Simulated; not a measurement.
# What KTaSe3 (model cell, started as cubic perovskite with Ta in the octahedra) distorts into

Which phase does KTaSe3 (model cell, started as cubic perovskite with Ta in the octahedra) fall into along its unstable mode, and how much energy does it gain?

Program: an electronic-structure code. Level of theory: DFT LDA, scalar-relativistic, plane waves, PAW. Results are calculated unless marked as measured.

The structure was built from a prototype and need not be the compound's stable phase.

### 1. Starting point

The structure is cubic, space group Pm-3m (No. 221). The conventional cell has a = 4.998 Å, b = 4.998 Å, c = 4.998 Å, α = 90.00°, β = 90.00°, γ = 90.00°. K has 12 Se at 3.53 Å nearest. Ta has 6 Se at 2.50 Å nearest. Se has 2 Ta at 2.50 Å and 4 K at 3.53 Å nearest. Farther neighbours and most contacts between anions are not listed.

Structure file:

```cif
data_structure
_symmetry_space_group_name_H-M 'Pm-3m'
_symmetry_Int_Tables_number 221
_cell_length_a 4.9980
_cell_length_b 4.9980
_cell_length_c 4.9980
_cell_angle_alpha 90.000
_cell_angle_beta 90.000
_cell_angle_gamma 90.000
_cell_volume 124.85
loop_
_atom_site_label
_atom_site_type_symbol
_atom_site_symmetry_multiplicity
_atom_site_Wyckoff_symbol
_atom_site_fract_x
_atom_site_fract_y
_atom_site_fract_z
_atom_site_occupancy
K1 K 1 a 0.00000 0.00000 0.00000 1
Ta1 Ta 1 b 0.50000 0.50000 0.50000 1
Se1 Se 3 c 0.50000 0.50000 0.00000 1
```

### 2. The dispersion

The cell comes from relaxations at this level that are not shown. Stability and thermal properties need the whole zone. Linear response on a 2×2×2 q mesh gives force constants as far as a supercell of that size would.

The input, input.yaml:

```yaml
crystal:
  lattice:
    - [4.9979636076, 0.0, 0.0]
    - [0.0, 4.9979636076, 0.0]
    - [0.0, 0.0, 4.9979636076]
  atoms:
    - { symbol: K, position: [0.0, 0.0, 0.0] }
    - { symbol: Ta, position: [0.5, 0.5, 0.5] }
    - { symbol: Se, position: [0.5, 0.5, 0.0] }
    - { symbol: Se, position: [0.5, 0.0, 0.5] }
    - { symbol: Se, position: [0.0, 0.5, 0.5] }
kpoints:
  mp_grid: { grid: [6, 6, 6] }
hamiltonian:
  xc: lda
scf:
  occupations: { method: methfessel_paxton, width: 0.15 }
output:
  eigenvalues: true
phonons:
  method: dfpt
  qmesh: [2, 2, 2]
  temperatures: { t_max: 1000, t_step: 50 }
  qpath:
    path:
      - [[0.0, 0.0, 0.0], [0.0, 0.5, 0.0], [0.5, 0.5, 0.0], [0.0, 0.0, 0.0], [0.5, 0.5, 0.5], [0.0, 0.5, 0.0]]
      - [[0.5, 0.5, 0.5], [0.5, 0.5, 0.0]]
    npoints: 10
```

Command:

```bash
> dft run input.yaml --threads 8 --pin off --max-ram 14336MiB --backend cpu --events-out ev --progress --plain --runs-dir out
```

Numbers of over 12 decimals in the logs are rounded to 6 here.

Output:

```text
Engine: dft, x86_64-unknown-linux-gnu
Pseudopotentials: kind: paw
Pseudopotential: K, paw, valence charge 9, recommended cutoff 420 eV (normal), K.paw
Pseudopotential: Ta, paw, valence charge 13, recommended cutoff 420 eV (normal), Ta.paw
Pseudopotential: Se, paw, valence charge 16, recommended cutoff 420 eV (normal), Se.paw
Functional definition: SPW92
  exchange = slater_x
  correlation = pw_c
Crystal: 5 atoms, lattice volume = 124.847 Å³
Basis set: ecut = 420 eV, 2469 PW (Γ), exchange–correlation on 72×72×72 points (8 copies of the dense FFT grid, shifted against one another)
Bands: 42, of which v1, the nominal top of the filled ones, is band 35 counted from 1 (34 counted from 0)
Symmetry: 48 space group operations
k-points: 20 of 216
Non-local potential: K, projectors of the file, l = 0: 3, l = 1: 2, l = 2: 2
Non-local potential: Ta, projectors of the file, l = 0: 3, l = 1: 2, l = 2: 2, l = 3: 1
Non-local potential: Se, projectors of the file, l = 0: 2, l = 1: 2, l = 2: 3, l = 3: 1
PAW form: soft (Blöchl's): semilocal exchange-correlation on the pseudo side does not see the compensation charge
PAW frozen core: K, regenerated for the run's functional, and the local potential with it (the file was generated under x = pbe(κ = 0.804, μ = 0.219515), c = pbe(β = 0.066725))
PAW frozen core: Ta, regenerated for the run's functional, and the local potential with it (the file was generated under x = pbe(κ = 0.804, μ = 0.219515), c = pbe(β = 0.066725))
PAW frozen core: Se, regenerated for the run's functional, and the local potential with it (the file was generated under x = pbe(κ = 0.804, μ = 0.219515), c = pbe(β = 0.066725))
PAW one-centre angular grid: K, 110 points (default); XC on 64 Gauss nodes
PAW one-centre angular grid: Ta, 590 points (default); XC on 64 Gauss nodes
PAW one-centre angular grid: Se, 590 points (default); XC on 64 Gauss nodes
Initial density: superposition of atomic densities (neutral atoms: chi_scale 0, normalization atom), corrected by the library's trained network
Initial wavefunctions: pseudopotential atomic-orbital guess
Functional: x = slater, c = lda
SCF iter   1: F=—  HF=-27332.562215 eV  |F-HF|=—  |Δ(HF+E_count)|=         —  Δρ=5.05e-3  dr2=2.08e-2  ethr=1.77e-3  ⟨swp⟩=6.8  Hψ=3140  notcnv=0
preconditioner: auto → Resta (q_TF=auto, 2.477 Å⁻¹)  ε∞=4.2  [insulator: Δε(μ)=0.262 eV  Ē_g=10.137 eV  σ=0.150 eV  W_gap=0.79  n_scr=26 (ndim 8)  ℏωp=18.2 eV  f_vac=0.050  D(μ)=0.60/eV (n_scr^D=0)  ε∞_Penn≈4.2]
SCF iter   2: F=—  HF=-27332.559731 eV  |F-HF|=—  |Δ(HF+E_count)|=   2.48e-3  S|Δr|=    0.00e0  Δρ=2.76e-3  dr2=4.77e-3  ethr=2.98e-5  ⟨swp⟩=2.7  Hψ=1551  notcnv=0
SCF iter   3: F=—  HF=-27332.559103 eV  |F-HF|=—  |Δ(HF+E_count)|=   6.28e-4  S|Δr|=    0.00e0  Δρ=1.07e-3  dr2=1.31e-3  ethr=6.81e-6  ⟨swp⟩=2.5  Hψ=1453  notcnv=0
SCF iter   4: F=—  HF=-27332.558945 eV  |F-HF|=—  |Δ(HF+E_count)|=   1.58e-4  S|Δr|=    0.00e0  Δρ=1.75e-4  dr2=7.94e-5  ethr=1.87e-6  ⟨swp⟩=2.0  Hψ=883  notcnv=0
SCF iter   5: F=—  HF=-27332.558944 eV  |F-HF|=—  |Δ(HF+E_count)|=   7.10e-7  S|Δr|=    0.00e0  Δρ=4.66e-5  dr2=4.52e-6  ethr=1.13e-7  ⟨swp⟩=2.0  Hψ=1005  notcnv=0
SCF iter   6: F=—  HF=-27332.558944 eV  |F-HF|=—  |Δ(HF+E_count)|=   3.84e-9  S|Δr|=    0.00e0  Δρ=1.64e-5  dr2=4.40e-7  ethr=6.45e-9  ⟨swp⟩=2.0  Hψ=1481  notcnv=0
SCF iter   7: F=—  HF=-27332.558944 eV  |F-HF|=—  |Δ(HF+E_count)|=   1.60e-7  S|Δr|=    0.00e0  Δρ=5.47e-6  dr2=4.53e-8  ethr=6.28e-10  ⟨swp⟩=2.0  Hψ=1480  notcnv=0
SCF iter   8: F=—  HF=-27332.558944 eV  |F-HF|=—  |Δ(HF+E_count)|=   2.53e-8  S|Δr|=    0.00e0  Δρ=1.50e-6  dr2=2.22e-9  ethr=6.47e-11  ⟨swp⟩=2.0  Hψ=1480  notcnv=0
SCF iter   9: F=—  HF=-27332.558944 eV  |F-HF|=—  |Δ(HF+E_count)|=  1.46e-11  S|Δr|=    0.00e0  Δρ=1.80e-7  dr2=4.18e-11  ethr=3.18e-12  ⟨swp⟩=2.0  Hψ=1056  notcnv=0
SCF iter  10: F=-27332.558944 eV  HF=-27332.558944 eV  |F-HF|=7.28e-12  |Δ(HF+E_count)|=  3.64e-12  S|Δr|=    0.00e0  Δρ=3.77e-8  dr2=2.28e-12  ethr=1.00e-12  ⟨swp⟩=8.7  Hψ=4204  notcnv=0
SCF 1 converged in 10 iterations: F = -27332.558944 eV  dr2 = 2.28e-12
  greatest PAW one-centre occupation: 1.000 electrons in one spin orbital (limit 2), on the Ta atom at site 1 (counted from 0), in its partial waves of l = 0
Initial density: read from a saved state, or passed on in memory by an earlier SCF of this step, an earlier step, the calling program or the single point that the run made first
iter 1 solved again at ethr=1.97e-7 eV; its pass at ethr=3.10e-3 eV (dr2=1.38e-4 eV) is discarded
SCF iter   1: F=—  HF=-27332.558944 eV  |F-HF|=—  |Δ(HF+E_count)|=         —  Δρ=5.26e-7  dr2=1.59e-10  ethr=1.97e-7  ⟨swp⟩=3.0  Hψ=5127  notcnv=0
eigensolver tolerance schedule: the retry pair's looser diagonalisation over-reported the residual by 865483.62 of it (diagonalisation noise at an unbounded share of the residual, at the tolerance the schedule requests for it); recorded, not acted on — ethr = c·dr2/N_el stays at c = 1.0e-1
preconditioner: auto → Resta (q_TF=auto, 2.477 Å⁻¹)  ε∞=4.2  [insulator: Δε(μ)=0.261 eV  Ē_g=10.169 eV  σ=0.150 eV  W_gap=0.79  n_scr=26 (ndim 8)  ℏωp=18.2 eV  f_vac=0.043  D(μ)=0.38/eV (n_scr^D=0)  ε∞_Penn≈4.2]
SCF iter   2: F=—  HF=-27332.558944 eV  |F-HF|=—  |Δ(HF+E_count)|=   6.24e-7  S|Δr|=    0.00e0  Δρ=2.61e-7  dr2=7.79e-11  ethr=1.00e-12  ⟨swp⟩=3.7  Hψ=2306  notcnv=0
SCF iter   3: F=—  HF=-27332.558944 eV  |F-HF|=—  |Δ(HF+E_count)|=  3.64e-11  S|Δr|=    0.00e0  Δρ=1.68e-7  dr2=1.80e-11  ethr=1.00e-12  ⟨swp⟩=1.0  Hψ=840  notcnv=0
SCF iter   4: F=-27332.558944 eV  HF=-27332.558944 eV  |F-HF|=0.00e0  |Δ(HF+E_count)|=  1.46e-11  S|Δr|=    0.00e0  Δρ=1.15e-7  dr2=7.69e-12  ethr=1.00e-12  ⟨swp⟩=4.3  Hψ=2164  notcnv=0
SCF 2 converged in 4 iterations: F = -27332.558944 eV  dr2 = 7.69e-12
phonons: the bands overlap, so this run is a metal and interpolates without the dipole-dipole term. If the crystal is really an insulator or semiconductor, its LO-TO splitting is missing
NSCF: frozen V_eff on 20 k-points
NSCF: frozen V_eff on 64 k-points
DFPT response loops at q = (0, 0, 0) (fractional): preconditioner auto → Kerker (q_TF=auto, 2.477 Å⁻¹) (partly filled bands, converged f_vac=0.043); β = 1.00, the filter's whole step (`scf.mixing.beta` (0.50) is not read by the response loops under this deck's `scf.mixing.preconditioner`; to damp them name `kerker` or `kerker_dos`, under which they read `scf.mixing.beta`, and type it under 1.00, their step now; both keys bind the ground state too); Broyden in place of MSR1
NSCF: frozen V_eff on 128 k-points
DFPT response loops at q = (0, 0, -0.5) (fractional): mixed as the last ones told, above
NSCF: frozen V_eff on 128 k-points
DFPT response loops at q = (0, -0.5, -0.5) (fractional): mixed as the last ones told, above
NSCF: frozen V_eff on 128 k-points
DFPT response loops at q = (-0.5, -0.5, -0.5) (fractional): mixed as the last ones told, above
SCF converged after 10 iterations
Stability not checked: this state was not tested for a lower state beside it, because cold or Methfessel-Paxton smearing, or corrected tetrahedra, fill the levels in a way that the test cannot read (fill_not_monotonic; see scf.lower_state_search)
Free energy (F): -27332.558944 eV
Harris-Foulkes:  -27332.558944 eV  (|F-HF|=7.28e-12)
Internal energy: -27332.566351 eV  (E = F + TS)
E sigma→0 (E₀):  -27332.560796 eV
Entropy (-TS):   0.007407 eV (1.481 meV/atom)
Fermi energy:    8.672693 eV
Step filling:    the computed levels leave a gap of 0.2614 eV = 1.7 smearing widths at the electron count; against every level under it full and every level over it empty, smearing changes F+E_penalty+E_count by +2.297 meV and its σ→0 estimate by +0.446 meV
--- Per-component energies (eV) ---
  E_band       = -1449.912990
  E_kinetic    = 981.061621
  E_local      = -9345.309341  (includes V_loc(G=0)·N_el)
  E_nonlocal   = -1734.219997
  E_hartree    = 4409.565603
  E_xc         = -662.431293
  E_vxc        = -665.447392  (∫ρ·V_xc dr)
  E_paw        = -14370.799592  (= ΣΔE_a)
  E_vpaw       = 494.872686  (= ΣTr[D̂ρ^β])
  E_aug_tail   = -0.001753  (compensation charges beyond the density's cutoff)
  E_ewald      = -6617.600089
  E_core_change = 7.168490  (= ΣΔE_core)
  E_smearing   = 0.007407  (= −TS)
  E_closure    = 0.000000  (closes the sum)
  Σ components = -27332.558944   (vs F -27332.558944, Δ=0.00e0)
--- Band table (eV; the first three rows and the last of 20) ---
  k-point 0: bands = [... 31 lower, 7.2668, 7.6512, 7.6512, 7.6512, 8.0658, 8.0658, 8.0658, 10.0396, ... 3 higher]
  k-point 1: bands = [... 31 lower, 7.0806, 7.0862, 7.6671, 7.7633, 7.7633, 8.8881, 8.8881, 10.0618, ... 3 higher]
  k-point 2: bands = [... 31 lower, 6.1165, 6.7761, 7.6995, 7.7402, 7.7402, 10.0069, 10.0069, 10.0909, ... 3 higher]
  k-point 19: bands = [... 31 lower, 3.9312, 8.7874, 8.7874, 8.7874, 10.7385, 10.7385, 10.7385, 11.8414, ... 3 higher]
--- Phonons (Γ-DFPT): 4 representative perturbations + reference (Σ response iterations 12) ---
  ASR residual: 2.409e-5 → 0.000e0 eV/Å²; symmetrization residual: 1.069e-5 eV/Å²
  ASR residual per site (eV/Å²): 1.53e-5 2.41e-5 8.40e-6 8.40e-6 8.40e-6
  Γ frequencies (cm⁻¹): 0.00 0.00 0.00 51.99 51.99 51.99 70.82 70.82 70.82 81.24 81.24 81.24 232.28 232.28 232.28
--- Phonons (arbitrary-q DFPT): 4 irreducible q on the 2×2×2 mesh ---
  q = [0.0000, 0.0000, 0.0000] (star 1, of the zone-centre solve; hermiticity 1.68e-6, symmetrization 8.17e-12): 0.00 0.00 0.00 51.99 51.99 51.99 70.82 70.82 70.82 81.24 81.24 81.24 232.28 232.28 232.28
  q = [0.0000, 0.0000, -0.5000] (star 3, 9 solved perturbations in 504 linear systems a pass and spin channel, the states on 64 of 216 k-point pairs; hermiticity 8.60e-7, symmetrization 1.17e-12): 14.41 14.41 66.58 66.58 66.67 66.67 82.07 83.65 93.70 95.19 95.19 152.82 230.56 230.56 270.09
  q = [0.0000, -0.5000, -0.5000] (star 3, 9 solved perturbations in 504 linear systems a pass and spin channel, the states on 64 of 216 k-point pairs; hermiticity 1.10e-6, symmetrization 9.88e-13): -49.12 -20.12 66.15 66.15 71.07 91.97 91.97 94.31 94.31 129.34 154.73 154.73 158.36 229.17 287.69
  q = [-0.5000, -0.5000, -0.5000] (star 1, 4 solved perturbations in 184 linear systems a pass and spin channel, the states on 64 of 216 k-point pairs; hermiticity 8.33e-8, symmetrization 3.05e-12): -50.89 -50.89 -50.89 70.91 70.91 70.91 96.06 96.06 130.28 130.28 130.28 155.98 155.98 155.98 303.59
  sum rule: each row above includes the acoustic sum rule's correction from the zone centre's row sums; it moved no ω² by more than (0.33 cm⁻¹)²
  mesh force constants: q→R imaginary residual 2.11e-18; ASR residual 2.409e-5 → 0.000e0 eV/Å²; symmetrization residual 1.599e-14 eV/Å²
  interpolated dispersion: 62 rows × 15 modes
  density of states and harmonic sums: on the 14×14×14 q-mesh, interpolated from the force constants of a 2×2×2 supercell (no non-analytic term)
  largest difference from the sums on the solved wave vectors: F 2.52e-1 eV, S 3.43e-4 and C_V 9.11e-5 eV/K
  zero-point energy: 0.101950 eV/cell   skipped modes (ω ≤ 0): 74, of them read as no rigid motion or as one in doubt: 71 (4.450e-1 modes/cell left out, lowest -50.89 cm⁻¹)   left out of the sums: 2.97e-2 of the cell's modes: C_V's classical limit lies that fraction below 3 k_B per atom; for a crystal, a wire or a layer, F and S can be off by more, and a phonons.interpolated_qmesh denser along its periods is the remedy for the sampling
```

Elapsed: 4.4 min, on 8 threads of Intel Xeon Platinum 8375C at 2.90GHz (Ice Lake), shared host; peak memory 1.4 GiB.

The column dr2 measures how far the density is from self-consistency, as an energy; F and HF (Harris–Foulkes) agree once it is small.

Numbers from this step:

```
volume per atom                                         : 24.97 Å³
gap on the k-mesh                                       : 0 eV
sum-rule residual before enforcement                    : 2.41e-5 eV/Å²
lowest frequency on the path                            : -50.89 cm⁻¹
point group                                             : m-3m
highest frequency on the path or at a solved wavevector : 303.6 cm⁻¹
highest optical mode at the zone centre (no LO-TO term) : 232.3 cm⁻¹
lowest optical zone-centre mode                         : 51.99 cm⁻¹
lowest mode on the q mesh (acoustic modes at Γ apart)   : -50.89 cm⁻¹
```

Frequencies (cm⁻¹) solved at each irreducible wavevector; negative means imaginary. Frequencies by wavevector, by row:

| q in reciprocal lattice units | star | mode 1 | mode 2 | mode 3 | mode 4 | mode 13 | mode 14 | mode 15 |
| --- | --- | --- | --- | --- | --- | --- | --- | --- |
| 0 0 0 | 1 | 0 | 0 | 0 | 52 | 232.3 | 232.3 | 232.3 |
| 0 0 -0.5 | 3 | 14.4 | 14.4 | 66.6 | 66.6 | 230.6 | 230.6 | 270.1 |
| 0 -0.5 -0.5 | 3 | -49.1 | -20.1 | 66.2 | 66.2 | 158.4 | 229.2 | 287.7 |
| -0.5 -0.5 -0.5 | 1 | -50.9 | -50.9 | -50.9 | 70.9 | 156 | 156 | 303.6 |

Interpolated from a 2×2×2 q mesh. Phonon branches along the path, in cm⁻¹:

| point | branch 1 | branch 2 | branch 3 | branch 4 | branch 12 | branch 13 | branch 14 | branch 15 |
| --- | --- | --- | --- | --- | --- | --- | --- | --- |
| Γ | 0 | 0 | 0 | 52 | 81 | 232 | 232 | 232 |
| halfway | 18 | 18 | 56 | 56 | 115 | 232 | 232 | 250 |
| X | 14 | 14 | 67 | 67 | 153 | 231 | 231 | 270 |
| halfway | -6 | 28 | 60 | 68 | 154 | 198 | 230 | 281 |
| M | -49 | -20 | 66 | 66 | 155 | 158 | 229 | 288 |
| halfway | 16 | 32 | 62 | 62 | 119 | 213 | 231 | 268 |
| Γ | 0 | 0 | 0 | 52 | 81 | 232 | 232 | 232 |
| halfway | 32 | 32 | 46 | 70 | 120 | 204 | 204 | 284 |
| R | -51 | -51 | -51 | 71 | 156 | 156 | 156 | 304 |
| halfway | 25 | 32 | 38 | 66 | 155 | 179 | 195 | 294 |
| X | 14 | 14 | 67 | 67 | 153 | 231 | 231 | 270 |
| jump to R | -51 | -51 | -51 | 71 | 156 | 156 | 156 | 304 |
| halfway | -50 | 29 | 29 | 70 | 155 | 155 | 177 | 300 |
| M | -49 | -20 | 66 | 66 | 155 | 158 | 229 | 288 |

Symmetry leaves 4 wavevectors to solve. The lowest mode among them, the acoustic zeros apart, lies at q = (-0.5, -0.5, -0.5) and is imaginary, 50.9i cm⁻¹, so the energy falls along it.

### 3. The mode frozen in, largest atomic shift 0 Å

The mode followed lies at q = (-0.5, -0.5, -0.5) with frequency 50.9i cm⁻¹ and is 3-fold degenerate, the softest among the wavevectors solved. At small amplitude the distorted cell has space group no. 140 by a symmetry search on the positions. The undistorted cell that holds it gives the zero of energy on the same k mesh.

System of this step: KTaSe3 (model cell, started as cubic perovskite with Ta in the octahedra). Symmetry: Pm-3m, No. 221, cubic system. Conventional cell: a = 4.998 Å, b = 4.998 Å, c = 4.998 Å, α = 90.00°, β = 90.00°, γ = 90.00°. Nearest to K lie 12 Se at 3.53 Å. Ta has 6 Se at 2.50 Å nearest. Se has 2 Ta at 2.50 Å and 4 K at 3.53 Å nearest. Farther neighbours and most contacts between anions are not listed.

The input, input.yaml:

```yaml
crystal:
  lattice:
    - [4.9979636076, 4.9979636076, 0.0]
    - [4.9979636076, 0.0, 4.9979636076]
    - [4.9979636076, 0.0, -4.9979636076]
  atoms:
    - { symbol: K, position: [0.0, 0.0, 1.0] }
    - { symbol: K, position: [0.0, 0.5, 0.5] }
    - { symbol: Ta, position: [0.5, 0.25, 0.75] }
    - { symbol: Ta, position: [0.5, 0.75, 0.25] }
    - { symbol: Se, position: [0.5, 0.5, 0.5] }
    - { symbol: Se, position: [0.5, 0.0, 0.0] }
    - { symbol: Se, position: [0.0, 0.5, 0.0] }
    - { symbol: Se, position: [0.0, 0.0, 0.5] }
    - { symbol: Se, position: [0.5, 0.5, 0.0] }
    - { symbol: Se, position: [0.5, 0.0, 0.5] }
kpoints:
  mp_grid: { grid: [6, 6, 6] }
hamiltonian:
  xc: lda
scf:
  occupations: { method: methfessel_paxton, width: 0.15 }
output:
  forces: true
  stress: true
  eigenvalues: true
```

Output:

```text
[...]
Crystal: 10 atoms, lattice volume = 249.695 Å³
Basis set: ecut = 420 eV, 4909 PW (Γ)
Bands: 84, of which v1, the nominal top of the filled ones, is band 70 counted from 1 (69 counted from 0)
Symmetry: 96 space group operations
[...]
k-points: 16 of 216
[...]
k-point 0: bands = [... 66 lower, 7.7299, 8.0586, 8.0586, 8.0586, 8.7602, 8.7602, 8.7602, 10.1246, ... 10 higher]
  k-point 1: bands = [... 66 lower, 7.6998, 8.4106, 8.4288, 8.4288, 8.5013, 8.5013, 8.6253, 10.5691, ... 10 higher]
  k-point 2: bands = [... 66 lower, 7.5515, 7.9712, 7.9712, 8.2914, 8.8831, 9.1203, 9.1203, 10.0442, ... 10 higher]
  k-point 15: bands = [... 66 lower, 6.7715, 7.0870, 7.2495, 8.2923, 8.9212, 10.0272, 10.4449, 10.4788, ... 10 higher]
[key lines of the parts left out:]
SCF converged after 7 iterations
Free energy (F): -54665.074834 eV
Fermi energy:    8.486523 eV
P = ⅓ Tr σ = -0.0748 GPa (-0.748 kbar)
```

Elapsed: 7.3 s, on 8 threads; peak memory 1.3 GiB; 33 s of CPU time.

Numbers from this step:

| Quantity | Value |
| --- | --- |
| pressure | -0.07477 GPa |
| gap on the k-mesh | 0.05209 eV |
| energy from the undistorted cell | 0 meV/atom |

The run ends at a pressure of -0.07 GPa.

### 4. The mode frozen in, largest atomic shift 0.45 Å

The atoms are moved along the unstable eigenvector, the largest shift by 0.45 Å, with the cell fixed.

input.yaml, the sections that differ from step 3:

```yaml
crystal:
  lattice:
    - [4.9979636076, 4.9979636076, 0.0]
    - [4.9979636076, 0.0, 4.9979636076]
    - [4.9979636076, 0.0, -4.9979636076]
  atoms:
    - { symbol: K, position: [0.0, 0.0, 1.0] }
    - { symbol: K, position: [0.0, 0.5, 0.5] }
    - { symbol: Ta, position: [0.5, 0.25, 0.75] }
    - { symbol: Ta, position: [0.5, 0.75, 0.25] }
    - { symbol: Se, position: [0.5, 0.454981665, 0.454981665] }
    - { symbol: Se, position: [0.5, 0.045018335, 0.045018335] }
    - { symbol: Se, position: [0.0, 0.5, 0.0] }
    - { symbol: Se, position: [0.0, 0.0, 0.5] }
    - { symbol: Se, position: [0.5, 0.545018335, -0.045018335] }
    - { symbol: Se, position: [0.5, -0.045018335, 0.545018335] }
# kpoints, hamiltonian, scf, output: as in step 3
```

Output:

```text
[...]
Crystal: 10 atoms, lattice volume = 249.695 Å³
Basis set: ecut = 420 eV, 4909 PW (Γ)
Bands: 84, of which v1, the nominal top of the filled ones, is band 70 counted from 1 (69 counted from 0)
Symmetry: 16 space group operations
[...]
k-points: 30 of 216
[...]
k-point 0: bands = [... 66 lower, 7.5923, 7.8392, 7.9408, 8.0580, 8.0580, 8.7390, 8.7390, 9.5416, ... 10 higher]
  k-point 1: bands = [... 66 lower, 7.7230, 7.8434, 8.1088, 8.1857, 8.4772, 8.6060, 8.6588, 9.8874, ... 10 higher]
  k-point 2: bands = [... 66 lower, 7.4800, 7.8237, 7.9132, 8.0424, 8.8826, 8.9948, 9.0960, 9.9352, ... 10 higher]
  k-point 29: bands = [... 66 lower, 6.6831, 7.7696, 7.8309, 7.8309, 7.8874, 9.4889, 10.1837, 10.1837, ... 10 higher]
[key lines of the parts left out:]
SCF converged after 7 iterations
Free energy (F): -54665.250733 eV
Fermi energy:    8.363105 eV
P = ⅓ Tr σ = -1.4004 GPa (-14.004 kbar)
```

The job ended after 14 s (8 threads; peak memory 1.4 GiB).

Numbers from this step:

```yaml
pressure: -1.400 GPa
gap_on_the_k_mesh: 0 eV
energy_from_the_undistorted_cell: -17.79 meV/atom
```

The energy, extrapolated to zero smearing, is -17.79 meV/atom against the undistorted cell.

The run ends at a pressure of -1.40 GPa, with forces up to 0.054 eV/Å.

(Part 1 of 2 ends here.)

[Logs are printed without paths, hosts, clocks, repeated set-up lines and the standing remarks that a program may print on its own settings, such as how far it seeks lower states.]

[Hosts, paths, dates, database ids (printed as entryN), source tags and the programs' standing remarks are cut or masked in the printed files.]
